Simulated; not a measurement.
# Barriers and T(E) in SiC/BP/Hf, part 2 of 5

Is SiC/BP/Hf a contact for electrons or for holes? The semiconductor is SiC zinc blende(111), undoped, with its far face capped by hydrogen, and the metal is Hf hcp(0001), with BP zinc blende(111) between them (whole bilayers). After relaxation the nearest pair at the metal is Hf–B at 2.57 Å, at a slant. The common net has a side of 3.097 Å, which strains the semiconductor by +0.0 %, the layer between by -3.7 % and the metal by -3.2 %, against typed lattice constants near PBE's. The first steps treat the bulk crystals alone.

PBE DFT, plane waves, PAW files (the session's first sound run).

So far. Step 2 (Layer spacing of the electrode, 6 atoms, electrode SiC …): Little changed from the start: no atom moved by 0.005 Å and no cell edge by 0.1 %.

**4. Relaxing the interfaces**

System of this step: SiC/BP/Hf. The cell holds 18 atoms: 3 C, 3 Si, 3 P, 3 B, 5 Hf and 1 H. Cell: a = 3.097 Å, b = 3.097 Å, c = 42.255 Å, α = 90.0°, β = 90.0°, γ = 120.0°. Vacuum lies along c.

The bonds at the contact set its dipole, and with it the barrier heights, so the interface is relaxed first in a short slab. The dipole correction removes the field between the unlike outer faces.

The input, input.yaml:

```yaml
crystal:
  lattice:
    - [3.097, 0.0, 0.0]
    - [-1.5485, 2.6820806755, 0.0]
    - [0.0, 0.0, 42.2551729939]
  atoms:
    - { symbol: C, position: [0.0, 0.0, 0.1893259318] }
    - { symbol: Si, position: [0.33333333, 0.66666667, 0.2042878109] }
    - { symbol: C, position: [0.33333333, 0.66666667, 0.2491734484] }
    - { symbol: Si, position: [0.66666667, 0.33333333, 0.2641353275] }
    - { symbol: C, position: [0.66666667, 0.33333333, 0.309020965] }
    - { symbol: Si, position: [0.0, 0.0, 0.3239828441] }
    - { symbol: P, position: [0.0, 0.0, 0.3767574476] }
    - { symbol: B, position: [0.33333333, 0.66666667, 0.392706509] }
    - { symbol: P, position: [0.33333333, 0.66666667, 0.4405536932] }
    - { symbol: B, position: [0.66666667, 0.33333333, 0.4565027546] }
    - { symbol: P, position: [0.66666667, 0.33333333, 0.5043499388] }
    - { symbol: B, position: [0.0, 0.0, 0.5202990002] }
    - { symbol: Hf, position: [0.33333333, 0.66666667, 0.5662645701] }
    - { symbol: Hf, position: [0.66666667, 0.33333333, 0.6273669446] }
    - { symbol: Hf, position: [0.33333333, 0.66666667, 0.6884693191] }
    - { symbol: Hf, position: [0.66666667, 0.33333333, 0.7495716937] }
    - { symbol: Hf, position: [0.33333333, 0.66666667, 0.8106740682] }
    - { symbol: H, position: [0.0, 0.0, 0.1632936162] }
kpoints:
  mp_grid: { grid: [8, 8, 1] }
scf:
  occupations: { method: fermi_dirac, width: 0.1 }
  max_iter: 150
hamiltonian:
  xc: pbe
efield:
  axis: 3
  dipole_correction: true
relax:
  f_tol: 0.04
  max_steps: 60
output:
  forces: true
```

Launch:

```
$ dft run input.yaml --threads 4 --pin off --max-ram 16384MiB --backend cpu --events-out ev --progress --plain --runs-dir out
```

Numbers of over 12 decimals in the logs are rounded to 6 here.

Log:

```text
[...]
Crystal: 18 atoms, lattice volume = 350.989 Å³
Basis set: ecut = 420 eV, 6801 PW (Γ), exchange–correlation on 48×48×576 points (8 copies of the dense FFT grid, shifted against one another)
Bands: 108, of which v1, the nominal top of the filled ones, is band 90 counted from 1 (89 counted from 0)
Symmetry: 6 space group operations
[...]
k-points: 10 of 64 (time reversal used)
[...]
SCF iter   1: F=—  HF=-84020.059192 eV  |F-HF|=—  |Δ(HF+E_count)|=         —  Δρ=7.65e-3  dr2=1.21e1  ethr=1.77e-3  p=-0.092 e·Å  D=-4.77e-2 V/Å  ΔV_dip=2.01 eV  dr2_dipole=4.71e-2  V_vac-E_F(+/−)=4.64/2.62 eV  ⟨swp⟩=8.7  Hψ=5245  notcnv=0  defer=3
efield: sawtooth ramp at fractional position 0.9370 (placed from the atoms, in the widest stretch of the axis that holds none; the zero of the levels goes with the place), width 0.1000; the density the first Hamiltonian is built on has a dipole p = -0.092 e·Å; the dipole correction subtracts the counter field D = -4.77e-2 V/Å, which shifts the + side's vacuum level by +2.01 eV against the − side's; the planar-averaged density in the ramp window peaks in size at 2.0e-4 e/Å³
[...]
SCF iter   2: F=—  HF=-84021.459256 eV  |F-HF|=—  |Δ(HF+E_count)|=    1.40e0  Δρ=1.82e-2  dr2=2.15e2  ethr=1.77e-3  p=-0.046 e·Å  D=-2.37e-2 V/Å  ΔV_dip=1.00 eV  dr2_dipole=1.73e2  V_vac-E_F(+/−)=4.70/3.70 eV  ⟨swp⟩=6.4  Hψ=1922  notcnv=0  defer=24  recentre
[...]
SCF iter  10: F=-84019.834265 eV  HF=-84019.834269 eV  |F-HF|=3.88e-6  |Δ(HF+E_count)|=   5.85e-6  Δρ=1.52e-5  dr2=3.69e-6  ethr=2.23e-8  p=-0.097 e·Å  D=-4.98e-2 V/Å  ΔV_dip=2.10 eV  dr2_dipole=6.18e-7  V_vac-E_F(+/−)=4.43/2.33 eV  ⟨swp⟩=4.0  Hψ=3924  notcnv=0
WARN: efield: at this solve's end the planar-averaged density reaches 8.97e-5 e/Å³ inside the ramp window [0.9133, 0.0606] (bound 1e-5 e/Å³); the window's nearer edge stands 4.34 Å from this solve's nearest atom along the axis. Its work functions, free energy, forces, stress, dipole, levels and responses can be off, and this figure does not tell by how much. A short vacuum, a low `basis.ecutwfc` or `basis.ecutrho_ratio` and negative occupations (`scf.occupations.method`) can put density there. See the manual's quickstart, § The vacuum guard
SCF 1 converged in 10 iterations: F = -84019.834265 eV  dr2 = 3.69e-6
[...]
relax step   1: F+E_penalty+E_count = -84019.83426467 eV  Δ(F+E_penalty+E_count) = +0.000e0 eV  max|allowed force component| = 1.137e0 eV/Å  Δτ_max = 0.0000 Å  (10 SCF iters, dr2 threshold 4.00e-5 eV, accepted)
[...]
SCF iter   1: F=—  HF=-84020.113803 eV  |F-HF|=—  |Δ(HF+E_count)|=         —  Δρ=9.53e-3  dr2=3.33e0  ethr=1.84e-3  p=-0.097 e·Å  D=-4.98e-2 V/Å  ΔV_dip=2.10 eV  dr2_dipole=1.14e-3  V_vac-E_F(+/−)=4.42/2.31 eV  ⟨swp⟩=1.0  Hψ=3502  notcnv=0  defer=9
efield: sawtooth ramp at fractional position 0.9370 (handed on by an earlier solve), width 0.1000; the density the first Hamiltonian is built on has a dipole p = -0.097 e·Å; the dipole correction subtracts the counter field D = -4.98e-2 V/Å, which shifts the + side's vacuum level by +2.10 eV against the − side's; the planar-averaged density in the ramp window peaks in size at 6.1e-5 e/Å³
[...]
SCF iter   2: F=—  HF=-84020.024773 eV  |F-HF|=—  |Δ(HF+E_count)|=   8.90e-2  Δρ=6.40e-3  dr2=1.48e0  ethr=1.84e-3  p=-0.133 e·Å  D=-6.84e-2 V/Å  ΔV_dip=2.89 eV  dr2_dipole=3.58e-3  V_vac-E_F(+/−)=4.30/1.42 eV  ⟨swp⟩=4.1  Hψ=2192  notcnv=0  defer=10
[...]
SCF iter   6: F=-84019.915216 eV  HF=-84019.915230 eV  |F-HF|=1.32e-5  |Δ(HF+E_count)|=   1.75e-5  Δρ=7.79e-5  dr2=4.79e-5  ethr=4.52e-8  p=-0.105 e·Å  D=-5.40e-2 V/Å  ΔV_dip=2.28 eV  dr2_dipole=3.36e-8  V_vac-E_F(+/−)=4.40/2.12 eV  ⟨swp⟩=4.1  Hψ=5150  notcnv=0
[...]
SCF 2 converged in 6 iterations: F = -84019.915216 eV  dr2 = 4.79e-5
relax step   2: F+E_penalty+E_count = -84019.91521647 eV  Δ(F+E_penalty+E_count) = -8.095e-2 eV  max|allowed force component| = 6.598e-1 eV/Å  Δτ_max = 0.1925 Å  (6 SCF iters, dr2 threshold 8.08e-5 eV, accepted)
[...]
SCF iter   6: F=-84019.969010 eV  HF=-84019.969014 eV  |F-HF|=4.22e-6  |Δ(HF+E_count)|=   1.05e-5  Δρ=3.30e-5  dr2=7.94e-6  ethr=1.52e-8  p=-0.108 e·Å  D=-5.56e-2 V/Å  ΔV_dip=2.35 eV  dr2_dipole=2.58e-6  V_vac-E_F(+/−)=4.43/2.08 eV  ⟨swp⟩=5.0  Hψ=4240  notcnv=0
[...]
SCF 3 converged in 6 iterations: F = -84019.969010 eV  dr2 = 7.94e-6
relax step   3: F+E_penalty+E_count = -84019.96900988 eV  Δ(F+E_penalty+E_count) = -5.379e-2 eV  max|allowed force component| = 2.204e-1 eV/Å  Δτ_max = 0.1134 Å  (6 SCF iters, dr2 threshold 2.72e-5 eV, accepted)
[...]
relax step   4: F+E_penalty+E_count = -84019.96615218 eV  Δ(F+E_penalty+E_count) = +2.858e-3 eV  max|allowed force component| = 3.890e-1 eV/Å  Δτ_max = 0.0242 Å  (6 SCF iters, dr2 threshold 5.42e-6 eV, rejected (line search))
[...]
relax step   5: F+E_penalty+E_count = -84019.97264507 eV  Δ(F+E_penalty+E_count) = -3.635e-3 eV  max|allowed force component| = 4.557e-2 eV/Å  Δτ_max = 0.0115 Å  (7 SCF iters, accepted)
SCF iter   1: F=—  HF=-84019.973552 eV  |F-HF|=—  |Δ(HF+E_count)|=         —  Δρ=9.14e-4  dr2=4.47e-2  ethr=2.63e-4  p=-0.110 e·Å  D=-5.65e-2 V/Å  ΔV_dip=2.39 eV  dr2_dipole=9.41e-3  V_vac-E_F(+/−)=4.44/2.05 eV  ⟨swp⟩=2.4  Hψ=1552  notcnv=0  defer=12
[...]
SCF iter   7: F=-84019.973006 eV  HF=-84019.973006 eV  |F-HF|=1.76e-9  |Δ(HF+E_count)|=   6.14e-8  Δρ=2.26e-6  dr2=4.55e-8  ethr=5.59e-11  p=-0.110 e·Å  D=-5.66e-2 V/Å  ΔV_dip=2.39 eV  dr2_dipole=5.49e-9  V_vac-E_F(+/−)=4.43/2.04 eV  ⟨swp⟩=5.1  Hψ=4440  notcnv=0
[...]
SCF 6 converged in 7 iterations: F = -84019.973006 eV  dr2 = 4.55e-8
relax step   6: F+E_penalty+E_count = -84019.97300624 eV  Δ(F+E_penalty+E_count) = -3.612e-4 eV  max|allowed force component| = 9.899e-3 eV/Å  Δτ_max = 0.0164 Å  (7 SCF iters, accepted)
SCF converged after 7 iterations
Free energy (F): -84019.973006 eV
[...]
Internal energy: -84019.787734 eV  (E = F + TS)
E sigma→0 (E₀):  -84019.880370 eV
Entropy (-TS):   -0.185272 eV (-10.293 meV/atom)
Fermi energy:    9.522828 eV
Dipole field:    D = -0.056665 V/Å  (p = -0.109913 e·Å, saw-weighted, corrected)
Work function:   Φ+ = 4.4363 eV   Φ− = 2.0433 eV
Levels:          The Fermi level and band energies are counted from a zero that moves with the ramp; work functions are not
Vacuum region:   at the solve's end the planar-averaged density reaches 6.24e-5 e/Å³ inside the ramp window [0.9133, 0.0606] (bound 1e-5 e/Å³)
[...]
--- Forces (eV/Å), atoms counted from 1 ---
  atom   1  C      0.00000000    -0.00000000     0.00084567
  atom   2  Si     0.00000000     0.00000000     0.00013315
  atom   3  C      0.00000000    -0.00000000    -0.00036033
  atom   4  Si     0.00000000     0.00000000     0.00219991
  atom   5  C     -0.00000000    -0.00000000    -0.00048836
  atom   6  Si     0.00000000     0.00000000    -0.00036520
  atom   7  P      0.00000000    -0.00000000     0.00201380
  atom   8  B      0.00000000     0.00000000     0.00156376
  atom   9  P      0.00000000     0.00000000    -0.00219614
  atom  10  B      0.00000000     0.00000000     0.00008613
  atom  11  P      0.00000000    -0.00000000     0.00989899
  atom  12  B      0.00000000     0.00000000    -0.00259477
  atom  13  Hf    -0.00000000    -0.00000000    -0.00716005
  atom  14  Hf     0.00000000     0.00000000     0.00113866
  atom  15  Hf     0.00000000    -0.00000000    -0.00191035
  atom  16  Hf     0.00000000     0.00000000    -0.00138518
  atom  17  Hf     0.00000000    -0.00000000    -0.00185233
  atom  18  H      0.00000000     0.00000000     0.00042811
  max |Σ_I F_I| component: 4.53e-6 eV/Å
--- Relaxed structure (6 steps of the walk, 5 accepted, 0 SCFs on fresh bases) ---
  F+E_penalty+E_count = -84019.97300624 eV   max|allowed force component| = 9.899e-3 eV/Å
  atoms:
    - { symbol: C, position: [1.750818650482845e-17, -1.861793811379164e-17, 0.191108] }
    - { symbol: Si, position: [0.333333, 0.666667, 0.205171] }
    - { symbol: C, position: [0.333333, 0.666667, 0.250125] }
    - { symbol: Si, position: [0.666667, 0.333333, 0.264732] }
    - { symbol: C, position: [0.666667, 0.333333, 0.310120] }
    - { symbol: Si, position: [1.4608453950853437e-17, -1.861793811379164e-17, 0.324107] }
    - { symbol: P, position: [1.7606148227586632e-17, -1.861793811379164e-17, 0.378595] }
    - { symbol: B, position: [0.333333, 0.666667, 0.394741] }
    - { symbol: P, position: [0.333333, 0.666667, 0.441460] }
    - { symbol: B, position: [0.666667, 0.333333, 0.457369] }
    - { symbol: P, position: [0.666667, 0.333333, 0.504414] }
    - { symbol: B, position: [1.4669943111157948e-17, -1.861793811379164e-17, 0.520458] }
    - { symbol: Hf, position: [0.333333, 0.666667, 0.564245] }
    - { symbol: Hf, position: [0.666667, 0.333333, 0.623801] }
    - { symbol: Hf, position: [0.333333, 0.666667, 0.686031] }
    - { symbol: Hf, position: [0.666667, 0.333333, 0.748767] }
    - { symbol: Hf, position: [0.333333, 0.666667, 0.806562] }
    - { symbol: H, position: [1.725598121556933e-17, -1.861793811379164e-17, 0.164931] }
```

Wall time 59 s (4 threads of Arm Neoverse V1, shared host); peak memory 1.2 GiB; 3.8 min of CPU time.

Step by step:

```tsv
step	energy less that of the first step (eV)	largest force component (eV/Å)
1	0.0000	1.1373
2	-0.0810	0.6598
3	-0.1347	0.2204
4	-0.1319	0.3890
5	-0.1384	0.0456
6	-0.1387	0.0099
```

Relaxation step 4 was tried and not accepted.

Forces are held to the 6 operations that the run works with; a distortion that breaks them can't arise in this run.

The atoms that moved most (Å):

```tsv
atom	dx	dy	dz	length
Hf17	0.000	0.000	-0.174	0.174
Hf14	0.000	0.000	-0.151	0.151
Hf15	0.000	0.000	-0.103	0.103
B8	0.000	0.000	0.086	0.086
Hf13	0.000	0.000	-0.085	0.085
P7	0.000	0.000	0.078	0.078
C1	0.000	0.000	0.075	0.075
H18	0.000	0.000	0.069	0.069
```

Final coordinates:

```cif
data_structure
_symmetry_space_group_name_H-M 'P 1'
_symmetry_Int_Tables_number 1
_cell_length_a 3.0970
_cell_length_b 3.0970
_cell_length_c 42.2552
_cell_angle_alpha 90.000
_cell_angle_beta 90.000
_cell_angle_gamma 120.000
_cell_volume 350.99
loop_
_atom_site_label
_atom_site_type_symbol
_atom_site_fract_x
_atom_site_fract_y
_atom_site_fract_z
_atom_site_occupancy
C1 C 0.00000 0.00000 0.19111 1
Si2 Si 0.33333 0.66667 0.20517 1
C3 C 0.33333 0.66667 0.25012 1
Si4 Si 0.66667 0.33333 0.26473 1
C5 C 0.66667 0.33333 0.31012 1
Si6 Si 0.00000 0.00000 0.32411 1
P7 P 0.00000 0.00000 0.37860 1
B8 B 0.33333 0.66667 0.39474 1
P9 P 0.33333 0.66667 0.44146 1
B10 B 0.66667 0.33333 0.45737 1
P11 P 0.66667 0.33333 0.50441 1
B12 B 0.00000 0.00000 0.52046 1
Hf13 Hf 0.33333 0.66667 0.56424 1
Hf14 Hf 0.66667 0.33333 0.62380 1
Hf15 Hf 0.33333 0.66667 0.68603 1
Hf16 Hf 0.66667 0.33333 0.74877 1
Hf17 Hf 0.33333 0.66667 0.80656 1
H18 H 0.00000 0.00000 0.16493 1
```

Numbers from this step:

* free energy: -84019.9730 eV
* Fermi energy: 9.523 eV

The largest force component on a free atom ends at 0.0099 eV/Å. At one or more of this run's solves the program warned of density in the dipole ramp over its bound, where dipole, forces and levels can be off.

(Continued in part 3 of 5.)

[Logs are printed without paths, hosts, clocks, repeated set-up lines and the standing remarks that a program may print on its own settings, such as how far it seeks lower states.]

[Hosts, paths, dates, database ids (printed as entryN), source tags and the programs' standing remarks are cut or masked in the printed files.]
